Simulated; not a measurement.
# Quasiparticle gap of P (aligned bilayer)

Wanted: the fundamental gap of P (aligned bilayer) with a many-body correction, and what it costs.

Main program and level: unnamed code; PBE, then G0W0 on it, plane waves, PAW.

## (1) Starting point

The cell holds 4 atoms: 4 P. Its edges and angles: a = 3.270 Å, b = 3.270 Å, c = 38.800 Å, α = 90.0°, β = 90.0°, γ = 120.0°. Regions: layer 1 (P-hc), 2 atoms (2 P); layer 2 (P-hc), 2 atoms (2 P). Vacuum lies along c.

The start is a generated structure, not a measured one. At the settings of the band run the largest force is still 0.11 eV/Å. The Coulomb interaction is cut off across the vacuum.

## (2) Relaxing the structure

A relaxation at this level of theory: leftover forces would pass straight into the levels.

This step: DFT, PBE-D3(BJ), plane waves, PAW; PAW set soft_1.

input.yaml reads:

```yaml
crystal:
  lattice:
    - [3.27, 0.0, 0.0]
    - [-1.635, 2.8319030704, 0.0]
    - [0.0, 0.0, 38.8]
  atoms:
    - { symbol: P, position: [0.3333333333, 0.6666666667, 0.4574742268] }
    - { symbol: P, position: [0.6666666667, 0.3333333333, 0.4255154639] }
    - { symbol: P, position: [0.6666666667, 0.3333333333, 0.5744845361] }
    - { symbol: P, position: [0.0, 0.0, 0.5425257732] }
  periodic: [true, true, false]
kpoints:
  mp_grid: { grid: [9, 9, 1] }
hamiltonian:
  xc: pbe
  dispersion: d3bj
  pseudopotentials: { kind: paw, paw: { folder: soft_1 } }
scf:
  occupations: { method: fermi_dirac, width: 0.02 }
relax:
  f_tol: 0.01
  max_steps: 100
```

Launch:

```console
> dft run input.yaml --threads 32 --pin off --max-ram 82944MiB --backend cuda --events-out ev --progress --plain --runs-dir out --devices 1 --max-vram 78GiB
```

Numbers of over 12 decimals in the logs are rounded to 6 here.

Output:

```text
The last accepted step is kept in <dir> (removed where the run ends without a failure and the disk answers)
GPUs: using 1 of 1 available (devices: 1).
Engine: dft, aarch64-unknown-linux-gnu
Pseudopotentials: kind: paw
Pseudopotential: P, paw, valence charge 5, recommended cutoff 420 eV (normal), soft_1/P.paw
Functional definition: PBE
  parameter kappa = 0.804
  parameter beta = 0.066725
  exchange = pbe_x(kappa = kappa, mu = beta*pi^2/3)
  correlation = pbe_c(beta = beta)
device memory: the entry about to start is reckoned to put 1.4 GiB on a device that reports 122.5 GiB free (of which the cap on the GPU budget leaves the run 78.0 GiB)
GPU FFT provider: cuFFT
GPU libraries: cuBLAS 13.8.1, cuFFT 12.4.0, cuSOLVER 12.3.2
GPU matrix products: emulated (plane waves: as basis.precision tells), large ones in fixed point in workspaces of 1.00 GiB
Crystal: 4 atoms, lattice volume = 359.301 Å³
Basis set: ecut = 420 eV, 7161 PW (Γ), exchange–correlation on 48×48×540 points (8 copies of the dense FFT grid, shifted against one another)
Bands: 14, of which v1, the nominal top of the filled ones, is band 10 counted from 1 (9 counted from 0)
Symmetry: 12 space group operations
Space group: P-3m1 (ITA 164), of the structure as read, at distance tolerance 7.1e-5 Å
k-points: 12 of 81
Non-local potential: P, projectors of the file, l = 0: 2, l = 1: 2, l = 2: 1
PAW form: soft (Blöchl's): semilocal exchange-correlation on the pseudo side does not see the compensation charge
PAW one-centre angular grid: P, 110 points (default); XC on 64 Gauss nodes
Initial density: superposition of atomic densities (neutral atoms: chi_scale 0, normalization atom)
Initial wavefunctions: pseudopotential atomic-orbital guess
GPU buffer pool allocated for 155520 grid points (all kernels)
GPU transforms: local potential and band sums: pruned to the plane-wave sphere, on 24×24×270
Functional: x = pbe(κ = 0.804, μ = 0.219515), c = pbe(β = 0.066725)
SCF iter   1: F=—  HF=-3023.831692 eV  |F-HF|=—  |Δ(HF+E_count)|=         —  Δρ=1.78e-2  dr2=8.47e-1  ethr=3.10e-3  ⟨swp⟩=15.8  Hψ=2011  notcnv=0
preconditioner: auto → Resta (q_TF=auto, 1.686 Å⁻¹)  ε∞=2.0  [insulator: Δε(μ)=1.186 eV  Ē_g=8.891 eV  σ=0.020 eV  W_gap=1.00  n_scr=20 (ndim 8)  ℏωp=8.8 eV  f_vac=0.729  D(μ)=0.00/eV (n_scr^D=0)  ε∞_Penn≈2.0  vacuum switching on, ρ_ref=5.7e-3 e/Å³]
SCF iter   2: F=—  HF=-3023.669511 eV  |F-HF|=—  |Δ(HF+E_count)|=   1.62e-1  Δρ=9.18e-3  dr2=2.19e-1  ethr=3.10e-3  ⟨swp⟩=1.2  Hψ=281  notcnv=0
SCF iter   3: F=—  HF=-3023.642276 eV  |F-HF|=—  |Δ(HF+E_count)|=   2.72e-2  Δρ=1.51e-3  dr2=4.27e-2  ethr=1.10e-3  ⟨swp⟩=3.6  Hψ=382  notcnv=0
SCF iter   4: F=—  HF=-3023.635451 eV  |F-HF|=—  |Δ(HF+E_count)|=   6.83e-3  Δρ=8.59e-4  dr2=3.12e-3  ethr=2.14e-4  ⟨swp⟩=3.2  Hψ=384  notcnv=0
SCF iter   5: F=—  HF=-3023.637626 eV  |F-HF|=—  |Δ(HF+E_count)|=   2.18e-3  Δρ=1.06e-3  dr2=6.63e-3  ethr=1.56e-5  ⟨swp⟩=4.1  Hψ=511  notcnv=0  defer=1
SCF iter   6: F=—  HF=-3023.635044 eV  |F-HF|=—  |Δ(HF+E_count)|=   2.58e-3  Δρ=1.12e-4  dr2=1.20e-4  ethr=1.56e-5  ⟨swp⟩=3.3  Hψ=509  notcnv=0
SCF iter   7: F=—  HF=-3023.635035 eV  |F-HF|=—  |Δ(HF+E_count)|=   8.78e-6  Δρ=2.46e-5  dr2=6.46e-6  ethr=5.99e-7  ⟨swp⟩=3.7  Hψ=409  notcnv=0
SCF iter   8: F=-3023.635034 eV  HF=-3023.635034 eV  |F-HF|=1.04e-8  |Δ(HF+E_count)|=   1.01e-6  Δρ=3.24e-6  dr2=5.78e-8  ethr=1.25e-8  ⟨swp⟩=7.1  Hψ=853  notcnv=0
SCF 1 converged in 8 iterations: F = -3023.635034 eV  dr2 = 5.78e-8
  greatest PAW one-centre occupation: 0.817 electrons in one spin orbital (limit 2), on the P atom at site 3 (counted from 0), in its partial waves of l = 0
relax step   1: F+E_penalty+E_count = -3023.63503385 eV  Δ(F+E_penalty+E_count) = +0.000e0 eV  max|allowed force component| = 3.238e-3 eV/Å  Δτ_max = 0.0000 Å  (8 SCF iters, dr2 threshold 2.50e-6 eV, accepted)
device memory: the entry about to start is reckoned to put 1.3 GiB on a device that reports 122.4 GiB free (of which the cap on the GPU budget leaves the run 78.0 GiB)
GPU FFT provider: cuFFT
GPU libraries: cuBLAS 13.8.1, cuFFT 12.4.0, cuSOLVER 12.3.2
GPU matrix products: emulated (plane waves: as basis.precision tells), large ones in fixed point in workspaces of 1.00 GiB
Initial density: handed on by an earlier stage of this run
Initial wavefunctions: those handed on with the density
GPU buffer pool allocated for 155520 grid points (all kernels)
GPU transforms: local potential and band sums: pruned to the plane-wave sphere, on 24×24×270
iter 1 solved again at ethr=3.07e-10 eV; its pass at ethr=3.10e-3 eV (dr2=6.14e-8 eV) is discarded
SCF iter   1: F=—  HF=-3023.635007 eV  |F-HF|=—  |Δ(HF+E_count)|=         —  Δρ=3.28e-6  dr2=6.16e-8  ethr=3.07e-10  ⟨swp⟩=1.4  Hψ=639  notcnv=0
preconditioner: auto → Resta (q_TF=auto, 1.686 Å⁻¹)  ε∞=2.0  [insulator: Δε(μ)=1.134 eV  Ē_g=8.798 eV  σ=0.020 eV  W_gap=1.00  n_scr=20 (ndim 8)  ℏωp=8.8 eV  f_vac=0.733  D(μ)=0.00/eV (n_scr^D=0)  ε∞_Penn≈2.0  vacuum switching on, ρ_ref=5.6e-3 e/Å³]
SCF iter   2: F=-3023.635034 eV  HF=-3023.635034 eV  |F-HF|=4.14e-8  |Δ(HF+E_count)|=   2.71e-5  Δρ=1.93e-6  dr2=6.06e-8  ethr=3.07e-10  ⟨swp⟩=6.6  Hψ=812  notcnv=0
SCF 2 converged in 2 iterations: F = -3023.635034 eV  dr2 = 6.06e-8
relax step   2: F+E_penalty+E_count = -3023.63503384 eV  Δ(F+E_penalty+E_count) = +9.268e-9 eV  max|allowed force component| = 3.197e-3 eV/Å  Δτ_max = 0.0000 Å  (2 SCF iters, accepted)
SCF converged after 2 iterations
Free energy (F): -3023.635034 eV
Harris-Foulkes:  -3023.635034 eV  (|F-HF|=4.14e-8)
Internal energy: -3023.635034 eV  (E = F + TS)
E sigma→0 (E₀):  -3023.635034 eV
Fermi energy:    -5.008452 eV
--- Per-component energies (eV) ---
  E_band       = -228.322370
  E_kinetic    = 271.458957
  E_local      = -27342.075753  (includes V_loc(G=0)·N_el)
  E_nonlocal   = 130.784871
  E_hartree    = 13491.835587
  E_xc         = -289.542770
  E_vxc        = -241.279251  (∫ρ·V_xc dr)
  E_paw        = -2232.676781  (= ΣΔE_a)
  E_vpaw       = -30.865280  (= ΣTr[D̂ρ^β])
  E_aug_tail   = -0.000001  (compensation charges beyond the density's cutoff)
  E_ewald      = 12947.638802
  E_disp       = -1.057946  (pairwise vdW)
  E_smearing   = -0.000000  (= −TS)
  E_closure    = 0.000000  (closes the sum)
  Σ components = -3023.635034   (vs F -3023.635034, Δ=0.00e0)
--- Forces (eV/Å), atoms counted from 1 ---
  atom   1  P      0.00000000     0.00000000    -0.00319706
  atom   2  P     -0.00000000    -0.00000000     0.00236038
  atom   3  P     -0.00000000     0.00000000    -0.00236038
  atom   4  P      0.00000000    -0.00000000     0.00319706
  max |Σ_I F_I| component: 7.40e-17 eV/Å
--- Relaxed structure (2 steps of the walk, 2 accepted, 0 SCFs on fresh bases) ---
  F+E_penalty+E_count = -3023.63503384 eV   max|allowed force component| = 3.197e-3 eV/Å
  cell:  # Å, volume = 359.3005 Å³
    - [3.270000, 0.0, 0.0]
    - [-1.635000, 2.831903, 0.0]
    - [0.0, 0.0, 38.8]
  atoms:
    - { symbol: P, position: [0.333333, 0.666667, 0.4574742268] }
    - { symbol: P, position: [0.666667, 0.333333, 0.425515] }
    - { symbol: P, position: [0.666667, 0.333333, 0.574485] }
    - { symbol: P, position: [2.3129646340972122e-18, 1.387778780943004e-17, 0.5425257732] }
```

It took 1.3 s on 1 × NVIDIA GB200 (shared by 2 runs) with 32 threads of Arm Neoverse V2, shared host; peak memory 1.1 GiB; 2.8 s of CPU time.

No atom moved by 0.005 Å in the relaxation.

## (3) Bands along the symmetry lines

The cheap functional maps the bands first; the places of the edges decide which points the dearer methods must see.

This step: DFT, PBE, plane waves, PAW; PAW set soft_1.

The cell differs from the one that the last finished run ended in (c 38.800 → 34.800 Å).

input.yaml reads:

```yaml
crystal:
  lattice:
    - [3.27, 0.0, 0.0]
    - [-1.635, 2.8319030704, 0.0]
    - [0.0, 0.0, 34.8]
  atoms:
    - { symbol: P, position: [0.3333333333, 0.6666666667, 0.4525862069] }
    - { symbol: P, position: [0.6666666667, 0.3333333333, 0.416954023] }
    - { symbol: P, position: [0.6666666667, 0.3333333333, 0.583045977] }
    - { symbol: P, position: [0.0, 0.0, 0.5474137931] }
  periodic: [true, true, false]
kpoints:
  mp_grid: { grid: [6, 6, 1] }
  band_path:
    path:
      - [0, 0, 0]
      - [0.5, 0, 0]
      - [0.3333333333333, 0.3333333333333, 0]
      - [0, 0, 0]
    npoints: 10
hamiltonian:
  xc: pbe
  pseudopotentials: { kind: paw, paw: { folder: soft_1 } }
scf:
  occupations: { method: fermi_dirac, width: 0.02 }
  n_extra_bands: 5
output:
  eigenvalues: true
  forces: true
  stress: true
```

Output:

```text
[...]
GPUs: using 1 of 1 available (devices: 1).
[...]
GPU FFT provider: cuFFT
GPU libraries: cuBLAS 13.8.1, cuFFT 12.4.0, cuSOLVER 12.3.2
[...]
Crystal: 4 atoms, lattice volume = 322.259 Å³
Basis set: ecut = 420 eV, 6417 PW (Γ), exchange–correlation on 48×48×480 points (8 copies of the dense FFT grid, shifted against one another)
Bands: 15, of which v1, the nominal top of the filled ones, is band 10 counted from 1 (9 counted from 0)
Symmetry: 12 space group operations
[...]
k-points: 7 of 36
[...]
GPU buffer pool allocated for 138240 grid points (all kernels)
[...]
SCF iter   1: F=—  HF=-3022.731655 eV  |F-HF|=—  |Δ(HF+E_count)|=         —  Δρ=1.90e-2  dr2=8.67e-1  ethr=3.10e-3  ⟨swp⟩=15.7  Hψ=1298  notcnv=0
[...]
SCF iter   9: F=-3022.530887 eV  HF=-3022.530887 eV  |F-HF|=2.57e-9  |Δ(HF+E_count)|=   9.79e-9  Δρ=7.62e-7  dr2=4.07e-9  ethr=5.00e-10  ⟨swp⟩=17.1  Hψ=783  notcnv=0
SCF 1 converged in 9 iterations: F = -3022.530887 eV  dr2 = 4.07e-9
[...]
NSCF: frozen V_eff on 31 k-points, pencils in batches of 32, up to order 68
SCF converged after 9 iterations
Free energy (F): -3022.530887 eV
[...]
Internal energy: -3022.530887 eV  (E = F + TS)
E sigma→0 (E₀):  -3022.530887 eV
Fermi energy:    -5.013329 eV
[...]
--- Forces (eV/Å), atoms counted from 1 ---
  atom   1  P     -0.00000000    -0.00000000    -0.10848139
  atom   2  P      0.00000000     0.00000000    -0.03741654
  atom   3  P      0.00000000    -0.00000000     0.03741654
  atom   4  P     -0.00000000     0.00000000     0.10848139
  max |Σ_I F_I| component: 3.70e-17 eV/Å
--- 2D stress c σ (N/m, compression-positive) ---
        1.577779      -0.000000       0.000000
       -0.000000       1.577779       0.000000
        0.000000       0.000000       0.000000
  P = ½ c Tr σ = 1.5778 N/m
--- Band table (eV; the first three rows and the last of 7) ---
  k-point 0: bands = [... 6 lower, -6.2976, -6.2934, -6.2934, -5.7065, -2.3731, -2.3150, -2.3150, -2.2821, ... 1 higher]
  k-point 1: bands = [... 6 lower, -7.1073, -7.0689, -6.9781, -5.5906, -3.2638, -3.2081, -1.3756 (-1.3756°), -1.2255, ... 1 higher]
  k-point 2: bands = [... 6 lower, -8.1147, -8.0670, -6.7974, -6.1811, -4.4361, -3.9763, -2.4350, -1.6049, ... 1 higher]
  k-point 6: bands = [... 6 lower, -8.0294, -7.9991, -7.9991, -7.8236, -4.0248, -4.0248, -1.3675, -0.6585, ... 1 higher]
  ° read free of the cell's end (the report's vacuum.weakly_bound_levels)
```

It took 2.1 s on 1 × NVIDIA GB200 (shared by 2 runs) with 32 threads; peak memory 1 GiB.

Numbers from this step:

| Item | Value |
| --- | --- |
| filled bands | 10 |
| gap | 1.107 eV |
| valence top at | k = (0.100, 0.100, 0.000) |
| conduction bottom at | k = (0.350, 0.000, 0.000) |
| least direct gap | 1.664 eV |
| cell height | 34.8 Å |
| thickness between outer atoms | 5.780 Å |
| ionisation potential (top face) | 5.577 eV |
| electron affinity (top face) | 4.470 eV |

The gap is indirect, with the least direct gap 0.56 eV higher.

The electronic bands at the labelled points (eV, zero at the top of the highest nominally filled band):

```
  point  band 7  band 8  band 9  band 10  band 11  band 12  band 13  band 14
      Γ   -0.72   -0.72   -0.72    -0.13     3.20     3.26     3.26     3.29
halfway   -2.09   -2.05   -1.16    -0.13     1.63     1.78     4.17     4.60
      M   -2.91   -2.87   -2.32    -1.64     1.29     1.50     2.31     3.52
halfway   -3.20   -3.17   -2.17    -1.65     1.94     2.77     3.50     3.66
      K   -2.45   -2.42   -2.42    -2.25     1.55     1.55     4.21     4.92
halfway   -3.38   -3.34   -1.05    -0.16     2.70     3.22     3.60     3.71
      Γ   -0.72   -0.72   -0.72    -0.13     3.20     3.26     3.26     3.29
```

(Part 1 of 2 ends here.)

[Paths, hosts, dates, memory and timing lines, banners, echoed tables and standing remarks are left out of the program output.]

[Logs are printed without paths, hosts, clocks, repeated set-up lines and the standing remarks that a program may print on its own settings, such as how far it seeks lower states.]

[Runs of the session that timed out or met a known fault of the program may be left out.]

[Cells called generated may have been cut or substituted from an entry of the Crystallography Open Database or the Materials Project.]

[Hosts, paths, dates, database ids (printed as entryN), source tags and the programs' standing remarks are cut or masked in the printed files.]
